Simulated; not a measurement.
# 1T-ZrS2 bilayer (AB) in a perpendicular field, part 3 of 3

Aim: how the 1T-ZrS2 bilayer (AB) screens a field along its normal, and what the field does to its bands. A positive field points along +c.

Plane-wave DFT, PBE-D3(BJ), built-in PAW.

So far, gap along the path (eV): step 3 (atoms held, field 0, start network) 0.932; step 7 (field -0.1 V/Å) 0.896; step 8 (field 0.2 V/Å) 0.822; step 9 (field -0.2 V/Å) 0.822; step 10 (field 0.3 V/Å) 0.736.

## (11) Single point, field -0.3 V/Å

input.yaml

```yaml
crystal:
  lattice:
    - [3.6456615827, 0.0, 0.0]
    - [-1.8228307914, 3.1572355443, 0.0]
    - [0.0, 0.0, 26.8101590369]
  atoms:
    - { symbol: S, position: [0.6666666667, 0.3333333333, 0.3356936446] }
    - { symbol: Zr, position: [0.0, 0.0, 0.3901300275] }
    - { symbol: S, position: [0.3333333333, 0.6666666667, 0.4444185396] }
    - { symbol: S, position: [0.0, 0.0, 0.5555814604] }
    - { symbol: Zr, position: [0.3333333333, 0.6666666667, 0.6098699725] }
    - { symbol: S, position: [0.6666666667, 0.3333333333, 0.6643063554] }
kpoints:
  mp_grid: { grid: [18, 18, 1] }
  band_path:
    path: [[0, 0, 0], [0.5, 0, 0], [0.33333333, 0.33333333, 0], [0, 0, 0]]
    npoints: 16
hamiltonian:
  xc: pbe
  dispersion: d3bj
scf:
  occupations: { method: fermi_dirac, width: 0.02585 }
  convergence: { dr2_threshold: 1.0e-10 }
efield:
  axis: 3
  dipole_correction: true
  ramp_position: 0.9507
  ramp_width: 0.0986
  amplitude: -0.3
output:
  write_potential: true
  write_density: true
  volumetric_format: npy
```

The run is started by

```console
$ dft run input.yaml --threads 4 --pin off --max-ram 8192MiB --backend cpu --events-out ev --progress --plain --runs-dir out
```

Numbers of over 12 decimals in the logs are rounded to 6 here.

The program printed:

```text
[...]
Crystal: 6 atoms, lattice volume = 308.591 Å³
Basis set: ecut = 420 eV, 5933 PW (Γ)
Bands: 30, of which v1, the nominal top of the filled ones, is band 24 counted from 1 (23 counted from 0)
Symmetry: 6 space group operations
k-points: 37 of 324 (time reversal used)
[...]
k-point 0: bands = [... 20 lower, -0.6968, -0.6968, -0.3652, -0.3652, 1.0054, 1.0054, 1.3250, 1.3250, ... 2 higher]
  k-point 1: bands = [... 20 lower, -0.7971, -0.7952, -0.5876, -0.4647, 1.0506, 1.1255, 1.3711, 1.4461, ... 2 higher]
  k-point 2: bands = [... 20 lower, -1.1273, -1.0242, -0.6904, -0.6892, 1.0722, 1.3974, 1.4095, 1.7317, ... 2 higher]
  k-point 36: bands = [... 20 lower, -2.5581, -2.1643, -1.9548, -1.8213, 1.7644, 2.0742, 2.4677, 2.5127, ... 2 higher]
[key lines of the parts left out:]
SCF converged after 14 iterations
Free energy (F): -11987.025260 eV
Fermi energy:    -0.009619 eV
Dipole field:    D = -0.107141 V/Å  (p = -0.182716 e·Å, saw-weighted, corrected)
```

It took 67 s on 4 threads of Intel Xeon at 2.50GHz (Skylake/Cascade Lake), shared host; peak memory 0.78 GiB; 2.9 min of CPU time.

The dipole is -0.183 e·Å, and the gap 0.736 eV.

## (12) Single point, field 0.4 V/Å

Changes to input.yaml since step 11:

```diff
@@ -26,5 +26,5 @@
   dipole_correction: true
-  ramp_position: 0.9507
-  ramp_width: 0.0986
-  amplitude: -0.3
+  ramp_position: 0.9161
+  ramp_width: 0.1678
+  amplitude: 0.4
 output:
```

The program printed:

```text
[...]
Crystal: 6 atoms, lattice volume = 308.591 Å³
Basis set: ecut = 420 eV, 5933 PW (Γ)
Bands: 30, of which v1, the nominal top of the filled ones, is band 24 counted from 1 (23 counted from 0)
Symmetry: 6 space group operations
k-points: 37 of 324 (time reversal used)
[...]
k-point 0: bands = [... 20 lower, -0.7507, -0.7507, -0.3156, -0.3156, 0.9512, 0.9512, 1.3755, 1.3755, ... 2 higher]
  k-point 1: bands = [... 20 lower, -0.8508, -0.7822, -0.5387, -0.4152, 0.9964, 1.0713, 1.4213, 1.4965, ... 2 higher]
  k-point 2: bands = [... 20 lower, -1.0804, -1.0777, -0.6664, -0.6411, 1.0185, 1.3555, 1.4469, 1.7819, ... 2 higher]
  k-point 36: bands = [... 20 lower, -2.5865, -2.1017, -1.9561, -1.7850, 1.7107, 2.1199, 2.4152, 2.4638, ... 2 higher]
[key lines of the parts left out:]
SCF converged after 14 iterations
Free energy (F): -11987.046583 eV
Fermi energy:    -0.006430 eV
Dipole field:    D = 0.142941 V/Å  (p = 0.243769 e·Å, saw-weighted, corrected)
```

Elapsed: 78 s, on 4 threads; peak memory 0.79 GiB.

The dipole is 0.244 e·Å, and the gap 0.643 eV.

## (13) Single point, field -0.4 V/Å

Changes to input.yaml since step 12:

```diff
@@ -28,3 +28,3 @@
   ramp_width: 0.1678
-  amplitude: 0.4
+  amplitude: -0.4
 output:
```

The program printed:

```text
[...]
Crystal: 6 atoms, lattice volume = 308.591 Å³
Basis set: ecut = 420 eV, 5933 PW (Γ)
Bands: 30, of which v1, the nominal top of the filled ones, is band 24 counted from 1 (23 counted from 0)
Symmetry: 6 space group operations
k-points: 37 of 324 (time reversal used)
[...]
k-point 0: bands = [... 20 lower, -0.7507, -0.7507, -0.3156, -0.3156, 0.9512, 0.9512, 1.3755, 1.3755, ... 2 higher]
  k-point 1: bands = [... 20 lower, -0.8508, -0.7822, -0.5387, -0.4152, 0.9964, 1.0713, 1.4213, 1.4965, ... 2 higher]
  k-point 2: bands = [... 20 lower, -1.0804, -1.0777, -0.6664, -0.6411, 1.0185, 1.3555, 1.4469, 1.7820, ... 2 higher]
  k-point 36: bands = [... 20 lower, -2.5865, -2.1017, -1.9561, -1.7850, 1.7107, 2.1199, 2.4152, 2.4638, ... 2 higher]
[key lines of the parts left out:]
SCF converged after 14 iterations
Free energy (F): -11987.046583 eV
Fermi energy:    -0.006428 eV
Dipole field:    D = -0.142941 V/Å  (p = -0.243769 e·Å, saw-weighted, corrected)
```

Elapsed: 84 s, on 4 threads; peak memory 0.8 GiB; 3 min of CPU time.

The dipole is -0.244 e·Å, and the gap 0.643 eV.

## (14) Response, atoms held

This step: plane-wave DFT, PBE-D3(BJ), built-in PAW; response to a field along the normal, atoms held.

The dipoles give the slope, and the difference of two potentials shows where the field is screened.

Numbers from this step:

* equivalent conductor thickness p/(ε₀AE): 9.568 Å
* distance between the outer atoms: 8.810 Å

Dipole of the cell against applied field:

```tsv
applied field (V/Å)	dipole of the cell (e·Å)
-0.400	-0.244
-0.300	-0.183
-0.200	-0.122
-0.100	-0.0609
-0.050	-0.0304
0.000	8.0e-6
0.050	0.0304
0.100	0.0609
0.200	0.122
0.300	0.183
0.400	0.244
```

Local field over the applied field, running mean. From the potentials at -0.05 and 0.05 V/Å; running mean over 2.8 Å. The local field over applied field by z:

```tsv
z (Å)	local field over applied field
4.5	0.999
5.0	0.997
5.5	0.991
6.0	0.972
6.5	0.924
7.0	0.824
7.5	0.676
8.0	0.514
8.5	0.352
9.0	0.214
9.5	0.116
10.0	0.0688
10.5	0.0577
11.0	0.0682
11.5	0.113
12.0	0.186
12.5	0.262
13.0	0.309
13.5	0.317
14.0	0.297
14.5	0.235
15.0	0.156
15.5	0.0915
16.0	0.0611
16.5	0.0594
17.0	0.0812
17.5	0.148
18.0	0.262
18.5	0.412
19.0	0.576
19.5	0.735
20.0	0.869
20.5	0.948
21.0	0.982
21.5	0.994
22.0	0.998
22.5	0.999
```

Electrons, planar mean, per unit field. Induced electron density against z:

z (Å), induced electron density (e/Å³ per V/Å) and a bar from the least value:
```
      4.5    0.00000 ###############
      5.0    0.00001 ###############
      5.5    0.00003 ###############
      6.0    0.00010 ###############
      6.5    0.00030 ################
      7.0    0.00084 ##################
      7.5    0.00210 #######################
      8.0    0.00368 ##############################
      8.5    0.00272 ##########################
      9.0    0.00061 #################
      9.5    0.00033 ################
     10.0   -0.00058 ############
     10.5    0.00006 ###############
     11.0    0.00052 #################
     11.5   -0.00031 #############
     12.0   -0.00066 ############
     12.5   -0.00256 ####
     13.0   -0.00203 ######
     13.5    0.00051 #################
     14.0    0.00265 ##########################
     14.5    0.00184 ######################
     15.0    0.00042 ################
     15.5    0.00000 ###############
     16.0   -0.00046 #############
     16.5    0.00022 ################
     17.0    0.00039 ################
     17.5   -0.00056 ############
     18.0   -0.00104 ##########
     18.5   -0.00353 
     19.0   -0.00318 #
     19.5   -0.00152 ########
     20.0   -0.00057 ############
     20.5   -0.00020 ##############
     21.0   -0.00006 ##############
     21.5   -0.00002 ###############
     22.0   -0.00001 ###############
     22.5    0.00000 ###############
```

The smaller of the gaps on the path and on the k-mesh, counted as 0 under 0.03 eV. The gap by applied field:

```tsv
applied field (V/Å)	gap (eV)
-0.400	0.643
-0.300	0.736
-0.200	0.822
-0.100	0.896
-0.050	0.922
0.000	0.932
0.050	0.922
0.100	0.896
0.200	0.822
0.300	0.736
0.400	0.643
```

By hand: between -0.05 and 0.05 V/Å the dipole changes by 0.06086 e·Å, a slope of 0.6086 e·Å²/V. A perfect conductor of thickness t has p = ε₀AEt, so t = 180.95 × 0.6086 / 11.510 = 9.57 Å (e/ε₀ = 180.95 V·Å, A in Å²).

The induced dipole is that of a conductor 9.57 Å thick.

## (15) Summary of results

| Quantity | Value |
| --- | --- |
| gap without field | 0.932 eV |
| ionisation energy, upper face | 6.38 eV |
| electron affinity, upper face | 5.45 eV |
| equivalent conductor thickness, atoms held | 9.57 Å |

What this shows: The induced dipole equals that of a perfect conductor 9.57 Å thick, while the outer atoms lie 8.81 Å apart; an out-of-plane ε follows only once a thickness t is chosen, by 1 − 1/ε = 9.57 Å / t. The gap goes from 0.93 eV to 0.64 eV at -0.4 V/Å. With the field reversed the gap is 0.64 eV at 0.4 V/Å. Semilocal functionals give gaps that are too small, and excitons are not included. Spin-orbit coupling is left out.

[Logs are printed without paths, hosts, clocks, repeated set-up lines and the standing remarks that a program may print on its own settings, such as how far it seeks lower states.]

[Hosts, paths, dates, database ids (printed as entryN), source tags and the programs' standing remarks are cut or masked in the printed files.]

[Maps of the electrostatic potential energy from the program leave out the sawtooth potential of an applied field or a dipole correction, so their vacuum need not be flat; planar profiles and work functions include it.]
